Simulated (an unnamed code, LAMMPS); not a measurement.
# Glassy Na2MgSi3O8 (112 atoms) in motion, part 2 of 3

Aim: follow glassy Na2MgSi3O8 (112 atoms) for a short time with forces from DFT, then look at structure and electrons in the last frame.

unnamed code; Kohn-Sham DFT, LDA, PAW (set soft_2), plane waves.

The cell: 8 Mg, 16 Na, 64 O and 24 Si. The quench rate of 10 K/ps far exceeds what a furnace or splat quench reaches. The network of bonds at the start is that of the classical potential that made the cell. Sampling is at Γ alone, for a cell whose shortest periodic width is 11 Å.

So far. Step 3 (Single point at the start): Neighbours are counted within 2.12 Å (O-Si), 2.93 Å (O-Na), 2.48 Å (O-Mg).

### Step 4. Dynamics started at 300 K

A Nosé–Hoover thermostat steers the temperature while disturbing the dynamics little. The time step is 1.0 fs.

The input, input.yaml:

```yaml
crystal:
  lattice:
    - [11.31113, 0.0, 0.0]
    - [0.0, 11.31113, 0.0]
    - [0.0, 0.0, 11.31113]
  atoms:
    [... the 112 atom lines of step 3 ...]
kpoints:
  mp_grid: { grid: [1, 1, 1] }
hamiltonian:
  xc: lda
scf:
  occupations: { method: fixed }
output:
  forces: true
md:
  timestep: 1.0
  n_steps: 198
  ensemble: nvt_nose_hoover
  temperature: 300
  initial_velocities: maxwell_boltzmann
  seed: 3760
```

Run with:

```bash
$ dft run input.yaml --threads 4 --pin off --max-ram 8192MiB --backend cpu --events-out ev --progress --plain --runs-dir out
```

Log:

```text
Warning: md: disabling space-group detection — thermal motion breaks the input geometry's symmetry, so no spatial operation reduces the k-mesh or symmetrises the density; time reversal is kept, so that k and −k are solved as one point where they differ and the mesh holds both, and exact exchange and, on two spinor components, a DFT+U term hold to it where the run has them: [...]
[...]
Crystal: 112 atoms, lattice volume = 1447.165 Å³
Basis set: ecut = 420 eV, 28353 PW (Γ)
Bands: 464, of which v1, the nominal top of the filled ones, is band 352 counted from 1 (351 counted from 0)
Symmetry: 1 space group operations
k-points: 1
[...]
SCF iter   1: F=—  HF=-88941.167975 eV  |F-HF|=—  |Δ(HF+E_count)|=         —  Δρ=1.41e-2  dr2=2.57e0  ethr=1.77e-3  ⟨swp⟩=5.0  Hψ=1508  notcnv=0  defer=109
[...]
SCF iter  10: F=-88940.348351 eV  HF=-88940.348351 eV  |F-HF|=7.10e-9  |Δ(HF+E_count)|=   1.18e-7  Δρ=1.71e-6  dr2=4.62e-8  ethr=1.42e-11  ⟨swp⟩=4.0  Hψ=1474  notcnv=0
SCF 1 converged in 10 iterations: F = -88940.348351 eV  dr2 = 4.62e-8
[...]
md step     0: t =     0.00 fs  T =   300.0 K  F+E_penalty+E_count = -88940.34835123 eV  E_kin = 4.304358 eV  conserved = -88936.04399327 eV  (10 SCF iters)
[... from here on, the SCF cycles and remarks between the steps are left out ...]
md step     1: t =     1.00 fs  T =   308.8 K  F+E_penalty+E_count = -88940.47483539 eV  E_kin = 4.430291 eV  conserved = -88936.04454095 eV  (8 SCF iters)
md step     2: t =     2.00 fs  T =   329.5 K  F+E_penalty+E_count = -88940.77443588 eV  E_kin = 4.727908 eV  conserved = -88936.04648939 eV  (8 SCF iters)
md step     3: t =     3.00 fs  T =   360.1 K  F+E_penalty+E_count = -88941.21592039 eV  E_kin = 5.166202 eV  conserved = -88936.04953928 eV  (8 SCF iters)
md step     4: t =     4.00 fs  T =   397.1 K  F+E_penalty+E_count = -88941.75062708 eV  E_kin = 5.696890 eV  conserved = -88936.05318150 eV  (8 SCF iters)
md step     5: t =     5.00 fs  T =   436.5 K  F+E_penalty+E_count = -88942.32039072 eV  E_kin = 6.262199 eV  conserved = -88936.05683187 eV  (4 SCF iters)
md step     6: t =     6.00 fs  T =   474.2 K  F+E_penalty+E_count = -88942.86661002 eV  E_kin = 6.803800 eV  conserved = -88936.05997641 eV  (4 SCF iters)
md step     7: t =     7.00 fs  T =   506.8 K  F+E_penalty+E_count = -88943.33840081 eV  E_kin = 7.270907 eV  conserved = -88936.06225638 eV  (3 SCF iters)
md step     8: t =     8.00 fs  T =   531.5 K  F+E_penalty+E_count = -88943.69844439 eV  E_kin = 7.626154 eV  conserved = -88936.06348688 eV  (4 SCF iters)
md step     9: t =     9.00 fs  T =   547.0 K  F+E_penalty+E_count = -88943.92606806 eV  E_kin = 7.848732 eV  conserved = -88936.06363916 eV  (3 SCF iters)
md step    10: t =    10.00 fs  T =   553.0 K  F+E_penalty+E_count = -88944.01777769 eV  E_kin = 7.934973 eV  conserved = -88936.06282091 eV  (8 SCF iters)
md step    11: t =    11.00 fs  T =   550.4 K  F+E_penalty+E_count = -88943.98569734 eV  E_kin = 7.896842 eV  conserved = -88936.06123149 eV  (4 SCF iters)
md step    12: t =    12.00 fs  T =   540.8 K  F+E_penalty+E_count = -88943.85431583 eV  E_kin = 7.758674 eV  conserved = -88936.05915632 eV  (4 SCF iters)
md step    13: t =    13.00 fs  T =   526.4 K  F+E_penalty+E_count = -88943.65583543 eV  E_kin = 7.552504 eV  conserved = -88936.05694671 eV  (4 SCF iters)
md step    14: t =    14.00 fs  T =   509.7 K  F+E_penalty+E_count = -88943.42461019 eV  E_kin = 7.312529 eV  conserved = -88936.05495668 eV  (4 SCF iters)
md step    15: t =    15.00 fs  T =   492.7 K  F+E_penalty+E_count = -88943.19158371 eV  E_kin = 7.069588 eV  conserved = -88936.05346702 eV  (4 SCF iters)
md step    16: t =    16.00 fs  T =   477.2 K  F+E_penalty+E_count = -88942.97991868 eV  E_kin = 6.846841 eV  conserved = -88936.05261025 eV  (3 SCF iters)
md step    17: t =    17.00 fs  T =   464.0 K  F+E_penalty+E_count = -88942.80282622 eV  E_kin = 6.657605 eV  conserved = -88936.05236298 eV  (4 SCF iters)
md step    18: t =    18.00 fs  T =   453.4 K  F+E_penalty+E_count = -88942.66389653 eV  E_kin = 6.505654 eV  conserved = -88936.05258091 eV  (3 SCF iters)
md step    19: t =    19.00 fs  T =   445.2 K  F+E_penalty+E_count = -88942.55938756 eV  E_kin = 6.387464 eV  conserved = -88936.05305753 eV  (3 SCF iters)
md step    20: t =    20.00 fs  T =   438.8 K  F+E_penalty+E_count = -88942.48141544 eV  E_kin = 6.295351 eV  conserved = -88936.05359619 eV  (8 SCF iters)
md step    21: t =    21.00 fs  T =   433.5 K  F+E_penalty+E_count = -88942.42103258 eV  E_kin = 6.220513 eV  conserved = -88936.05405340 eV  (4 SCF iters)
md step    22: t =    22.00 fs  T =   429.0 K  F+E_penalty+E_count = -88942.37055869 eV  E_kin = 6.155360 eV  conserved = -88936.05435029 eV  (4 SCF iters)
md step    23: t =    23.00 fs  T =   424.8 K  F+E_penalty+E_count = -88942.32493442 eV  E_kin = 6.094869 eV  conserved = -88936.05446943 eV  (3 SCF iters)
[...]
md step   191: t =   191.00 fs  T =   333.9 K  F+E_penalty+E_count = -88944.09778279 eV  E_kin = 4.790167 eV  conserved = -88936.06070266 eV  (4 SCF iters)
md step   192: t =   192.00 fs  T =   335.0 K  F+E_penalty+E_count = -88944.12818799 eV  E_kin = 4.806551 eV  conserved = -88936.06058183 eV  (4 SCF iters)
md step   193: t =   193.00 fs  T =   336.0 K  F+E_penalty+E_count = -88944.15630519 eV  E_kin = 4.820656 eV  conserved = -88936.06047181 eV  (3 SCF iters)
md step   194: t =   194.00 fs  T =   336.9 K  F+E_penalty+E_count = -88944.18377928 eV  E_kin = 4.834088 eV  conserved = -88936.06041044 eV  (3 SCF iters)
md step   195: t =   195.00 fs  T =   337.9 K  F+E_penalty+E_count = -88944.21165952 eV  E_kin = 4.847893 eV  conserved = -88936.06039634 eV  (4 SCF iters)
md step   196: t =   196.00 fs  T =   338.9 K  F+E_penalty+E_count = -88944.24033197 eV  E_kin = 4.862479 eV  conserved = -88936.06040142 eV  (4 SCF iters)
md step   197: t =   197.00 fs  T =   340.0 K  F+E_penalty+E_count = -88944.26985330 eV  E_kin = 4.877925 eV  conserved = -88936.06039524 eV  (3 SCF iters)
md step   198: t =   198.00 fs  T =   341.1 K  F+E_penalty+E_count = -88944.30047454 eV  E_kin = 4.894501 eV  conserved = -88936.06034889 eV  (8 SCF iters)
SCF converged after 8 iterations
Free energy (F): -88944.300475 eV
[...]
Internal energy: -88944.300475 eV  (E = F + TS)
E sigma→0 (E₀):  -88944.300475 eV
Fermi energy:    4.157281 eV
[...]
--- Forces (eV/Å), atoms counted from 1 ---
  atom   1  Mg     0.70102894    -0.32574974     0.40681824
  atom   2  Mg    -0.84399828    -0.99995907    -1.53307082
  atom   3  Mg     1.37721738    -0.31116395     0.75162815
  atom   4  Mg    -0.19471095    -0.32175170     0.40446309
  atom   5  Mg    -0.69292739     0.02782300    -0.08607038
  atom   6  Mg     0.74164121     0.53013610     1.29219453
  atom   7  Mg     0.17594180     0.31727446    -1.06121983
  atom   8  Mg    -0.26372375     0.15233374    -0.14073587
  atom   9  Na     0.68034057    -0.02351215     0.05784290
  atom  10  Na     0.04186085    -0.00900492    -0.10371538
  atom  11  Na    -0.03977487    -0.05197236     1.25388033
  atom  12  Na    -0.08651081    -0.13114382    -0.22705159
  atom  13  Na    -0.07832480     0.40852622     0.39287485
  atom  14  Na    -0.00973333     0.21285114    -0.06310736
[...]
atom 111  Si     0.17920781     2.23992184    -1.96322914
  atom 112  Si    -1.31714459     1.40423328     1.21834880
  max |Σ_I F_I| component: 8.88e-5 eV/Å
--- MD trajectory: 198 steps, t = 0.0 → 198.0 fs ---
  final state: T = 341.1 K   F+E_penalty+E_count = -88944.30047454 eV   E_kin = 4.894501 eV
  conserved energy: peak-to-peak 1.965e-2 eV (1.754e-4 eV/atom) over 198.0 fs
```

It took 31 min on 4 threads of Arm Neoverse V2, shared host; peak memory 1.9 GiB; 2 h of CPU time.

The program notes that it switched symmetry off.

Rows from the run:

| time (fs) | T (K) | potential (meV/atom) | conserved (meV/atom) |
| --- | --- | --- | --- |
| 0.0 | 300 | 0.0 | 0.00 |
| 13.0 | 526 | -29.5 | -0.12 |
| 26.0 | 414 | -16.6 | -0.09 |
| 40.0 | 424 | -20.2 | -0.10 |
| 53.0 | 435 | -24.3 | -0.13 |
| 66.0 | 432 | -26.3 | -0.16 |
| 79.0 | 476 | -34.2 | -0.14 |
| 92.0 | 387 | -24.9 | -0.09 |
| 106.0 | 431 | -32.8 | -0.14 |
| 119.0 | 394 | -30.1 | -0.14 |
| 132.0 | 382 | -30.6 | -0.12 |
| 145.0 | 377 | -32.1 | -0.13 |
| 158.0 | 402 | -37.4 | -0.17 |
| 172.0 | 357 | -33.8 | -0.15 |
| 185.0 | 323 | -31.3 | -0.14 |
| 198.0 | 341 | -35.3 | -0.15 |

Mean square displacement from the first frame to the last: Mg 0.047 Å², Na 0.34 Å², O 0.090 Å², Si 0.062 Å².

The mean square displacement by time lag:

| time lag (fs) | Mg (Å²) | Na (Å²) | O (Å²) | Si (Å²) |
| --- | --- | --- | --- | --- |
| 1.0 | 3.6e-5 | 3.5e-5 | 6.3e-5 | 4.1e-5 |
| 9.0 | 0.00284 | 0.00287 | 0.00468 | 0.00299 |
| 13.0 | 0.00572 | 0.00595 | 0.00885 | 0.00553 |
| 21.0 | 0.0134 | 0.0152 | 0.0177 | 0.0101 |
| 29.0 | 0.0220 | 0.0279 | 0.0255 | 0.0125 |
| 37.0 | 0.0300 | 0.0433 | 0.0329 | 0.0138 |
| 41.0 | 0.0334 | 0.0516 | 0.0365 | 0.0146 |
| 50.0 | 0.0394 | 0.0712 | 0.0436 | 0.0173 |
| 58.0 | 0.0430 | 0.0888 | 0.0480 | 0.0201 |
| 62.0 | 0.0445 | 0.0974 | 0.0498 | 0.0217 |
| 70.0 | 0.0469 | 0.114 | 0.0536 | 0.0249 |
| 78.0 | 0.0488 | 0.131 | 0.0584 | 0.0281 |
| 86.0 | 0.0500 | 0.146 | 0.0637 | 0.0310 |
| 90.0 | 0.0503 | 0.154 | 0.0662 | 0.0322 |
| 99.0 | 0.0505 | 0.171 | 0.0713 | 0.0344 |

Over the second half of 198 fs the temperature averages 376 K, falling from about 406 to 337 K (means over the first and last quarter of that half). The conserved energy stays within 0.18 meV/atom, peak to peak. From first frame to last Na has the largest mean square displacement, 0.34 Å² at the end; the farthest move is 0.98 Å. The mean temperature of 376 K lies well off the 300 K of the input, so the thermostat hasn't yet brought the run to equilibrium. The count of bonds goes from 195 in the first frame to 194 in the last, by one set of cutoffs: 13 pairs passed out of them and 12 came within. The run spans 0.20 ps, too short for its means to be equilibrium values.

### Step 5. Distances and neighbours late in the run

The g(r) is a mean over the second half; what follows it is taken at the last frame.

Bonds before and after, by the cutoffs listed below:

| pair | bonds before | bonds after | mean before (Å) | mean after (Å) | spread before (Å) | spread after (Å) |
| --- | --- | --- | --- | --- | --- | --- |
| O-Si | 96 | 96 | 1.615 | 1.639 | 0.053 | 0.053 |
| O-Na | 64 | 64 | 2.454 | 2.374 | 0.152 | 0.174 |
| O-Mg | 35 | 34 | 2.111 | 2.031 | 0.197 | 0.186 |

Density 2.59 g/cm³, 12.92 Å³ an atom.

Mean of 14 frames. g(r), total and by pair (bins of 0.2 Å):

| r (Å) | total | O-O | O-Si | O-Na | O-Mg | Si-Si | Si-Na |
| --- | --- | --- | --- | --- | --- | --- | --- |
| 1.50 | 0.93 | 0.00 | 3.81 | 0.00 | 0.00 | 0.00 | 0.00 |
| 1.70 | 2.38 | 0.00 | 9.62 | 0.00 | 0.15 | 0.00 | 0.00 |
| 1.90 | 0.43 | 0.00 | 0.05 | 0.02 | 5.14 | 0.00 | 0.00 |
| 2.10 | 0.43 | 0.00 | 0.00 | 1.22 | 2.87 | 0.00 | 0.00 |
| 2.30 | 0.57 | 0.01 | 0.00 | 3.13 | 0.67 | 0.00 | 0.00 |
| 2.50 | 0.80 | 1.65 | 0.00 | 1.27 | 0.33 | 0.00 | 0.16 |
| 2.70 | 1.52 | 3.85 | 0.01 | 1.07 | 0.20 | 0.00 | 0.76 |
| 2.90 | 0.88 | 1.06 | 0.06 | 1.29 | 0.34 | 1.64 | 1.48 |
| 3.10 | 0.92 | 0.89 | 0.25 | 0.69 | 0.42 | 3.71 | 2.10 |
| 3.30 | 1.10 | 0.81 | 0.74 | 0.88 | 0.46 | 1.51 | 2.90 |
| 3.50 | 0.93 | 0.78 | 0.95 | 0.70 | 1.00 | 0.02 | 1.71 |
| 3.70 | 0.96 | 0.80 | 1.27 | 0.77 | 1.05 | 0.06 | 1.47 |
| 3.90 | 0.97 | 0.64 | 1.65 | 0.89 | 0.79 | 0.61 | 0.90 |
| 4.10 | 1.19 | 0.77 | 2.15 | 0.96 | 1.25 | 0.93 | 0.60 |
| 4.30 | 1.10 | 0.83 | 1.51 | 1.11 | 1.75 | 1.37 | 0.56 |
| 4.50 | 0.98 | 0.86 | 1.04 | 1.22 | 1.42 | 1.10 | 0.61 |
| 4.70 | 1.04 | 1.21 | 0.72 | 1.39 | 1.26 | 1.29 | 0.65 |
| 4.90 | 1.04 | 1.31 | 0.65 | 1.23 | 1.04 | 0.91 | 0.82 |
| 5.10 | 1.00 | 1.27 | 0.69 | 1.06 | 0.97 | 0.80 | 0.91 |
| 5.30 | 1.00 | 1.25 | 0.67 | 0.88 | 1.07 | 1.09 | 0.88 |
| 5.50 | 0.94 | 1.02 | 0.89 | 0.71 | 0.74 | 1.27 | 1.08 |

Bonds by pair of elements; cutoffs follow the first minimum of g(r), held within bounds set by covalent radii, and pairs that aren't listed don't count as bonded:

| pair A-B | cutoff (Å) | bonds | mean length (Å) | spread (Å) | shortest (Å) | B about A | A about B |
| --- | --- | --- | --- | --- | --- | --- | --- |
| O-Si | 2.16 | 96 | 1.64 | 0.053 | 1.55 | 1.5 | 4 |
| O-Na | 2.73 | 64 | 2.37 | 0.174 | 2.03 | 1 | 4 |
| O-Mg | 2.75 | 34 | 2.03 | 0.186 | 1.83 | 0.531 | 4.25 |

How many atoms have how many bonded neighbours:

| element | mean | 2 | 3 | 4 | 5 | 6 |
| --- | --- | --- | --- | --- | --- | --- |
| Mg | 4.25 | 0 | 0 | 6 | 2 | 0 |
| Na | 4 | 0 | 4 | 9 | 2 | 1 |
| O | 3.03 | 17 | 30 | 15 | 2 | 0 |
| Si | 4 | 0 | 0 | 24 | 0 | 0 |

Bond angles, per cent of each kind in bins of 5°:

| angle (°) | O-Si-O | O-Na-O | Na-O-Si | O-Mg-O | Mg-O-Si |
| --- | --- | --- | --- | --- | --- |
| 55–60 | 0.0 | 3.0 | 0.0 | 0.0 | 0.0 |
| 60–65 | 0.0 | 3.0 | 0.0 | 0.0 | 0.0 |
| 65–70 | 0.0 | 5.9 | 0.0 | 1.8 | 0.0 |
| 70–75 | 0.0 | 3.0 | 1.3 | 0.0 | 0.0 |
| 75–80 | 0.0 | 5.9 | 6.4 | 1.8 | 0.0 |
| 80–85 | 0.0 | 5.0 | 6.4 | 7.1 | 0.0 |
| 85–90 | 0.0 | 9.9 | 3.9 | 3.6 | 2.8 |
| 90–95 | 0.0 | 5.0 | 10.3 | 3.6 | 0.0 |
| 95–100 | 4.9 | 7.9 | 12.8 | 19.6 | 5.6 |
| 100–105 | 19.4 | 4.0 | 12.8 | 12.5 | 2.8 |
| 105–110 | 29.2 | 6.9 | 11.5 | 14.3 | 0.0 |
| 110–115 | 28.5 | 4.0 | 5.1 | 10.7 | 13.9 |
| 115–120 | 14.6 | 5.0 | 10.3 | 1.8 | 5.6 |
| 120–125 | 3.5 | 5.9 | 3.9 | 3.6 | 11.1 |
| 125–130 | 0.0 | 3.0 | 5.1 | 7.1 | 11.1 |
| 130–135 | 0.0 | 5.0 | 2.6 | 5.4 | 16.7 |
| 135–140 | 0.0 | 4.0 | 1.3 | 1.8 | 8.3 |
| 140–145 | 0.0 | 4.0 | 0.0 | 1.8 | 5.6 |
| 145–150 | 0.0 | 1.0 | 1.3 | 0.0 | 5.6 |
| 150–155 | 0.0 | 1.0 | 1.3 | 0.0 | 5.6 |
| 155–160 | 0.0 | 2.0 | 1.3 | 1.8 | 2.8 |
| 160–165 | 0.0 | 2.0 | 1.3 | 0.0 | 2.8 |
| 165–170 | 0.0 | 3.0 | 1.3 | 0.0 | 0.0 |
| 170–175 | 0.0 | 1.0 | 0.0 | 0.0 | 0.0 |
| 175–180 | 0.0 | 0.0 | 0.0 | 1.8 | 0.0 |

Bond angles (no mean is given where the spread exceeds 20°):

| angle | count | mean (°) | spread (°) |
| --- | --- | --- | --- |
| O-Si-O | 144 | 109 | 5.7 |
| O-Na-O | 101 | - | - |
| Na-O-Si | 78 | 106 | 19.7 |
| O-Mg-O | 56 | 108 | 19.5 |
| Mg-O-Si | 36 | 128 | 17.4 |

Oxygen atoms by the number of network formers (Si, P, Ge, B, Al, As, Ga) bound to them:

| network formers bound to O | O atoms | per cent |
| --- | --- | --- |
| 0 | 1 | 1.6 |
| 1 | 30 | 46.9 |
| 2 | 33 | 51.6 |

Network units: each former by its oxygen neighbours and how many of them bridge to another former:

| former | O neighbours | bridging O | atoms |
| --- | --- | --- | --- |
| Si | 4 | 1 | 2 |
| Si | 4 | 2 | 7 |
| Si | 4 | 3 | 10 |
| Si | 4 | 4 | 5 |

Bond length by coordination (bonds to H left out):

| element | coordination | atoms | mean bond length (Å) |
| --- | --- | --- | --- |
| Mg | 4 | 6 | 2.00 |
| Mg | 5 | 2 | 2.10 |
| Na | 3 | 4 | 2.31 |
| Na | 4 | 9 | 2.37 |
| Na | 5 | 2 | 2.46 |
| Na | 6 | 1 | 2.41 |
| O | 2 | 17 | 1.65 |
| O | 3 | 30 | 1.93 |
| O | 4 | 15 | 2.11 |
| O | 5 | 2 | 2.25 |

Rings of the network by King's shortest-path rule, up to 12 atoms, one path for each pair of neighbours; H, halogens, alkali and alkaline-earth atoms are left out, and the last column divides by all other atoms, bonded or not:

| ring size (atoms) | rings | per network atom |
| --- | --- | --- |
| 8 | 2 | 0.023 |
| 10 | 3 | 0.034 |

For some of the pairs, g(r) has its first main peak near 2.7 Å (O-O), 1.6 Å (O-Si), 2.3 Å (O-Na), 2.0 Å (O-Mg), 3.1 Å (Si-Si) and 3.2 Å (Si-Na). Counting bonds as in the table, 75 % of Mg atoms have 4, 56 % of Na atoms have 4, 47 % of O atoms have 3 and all Si atoms have 4 bonded neighbours. The O-Si-O angle averages 109° with a spread of 6°. 52 % of the oxygens bridge two formers (Si) and 47 % are non-bridging; 2 % join none. The commonest Si unit has 4 oxygens, 3 of them shared with other formers (10 of 24 atoms). Rings of 10 atoms are the most common (60 % of those counted); sizes run from 8 to 10.

(Part 2 of 3 ends here.)

[Logs are printed without paths, hosts, clocks, repeated set-up lines and the standing remarks that a program may print on its own settings, such as how far it seeks lower states.]

[Hosts, paths, dates, database ids (printed as entryN), source tags and the programs' standing remarks are cut or masked in the printed files.]
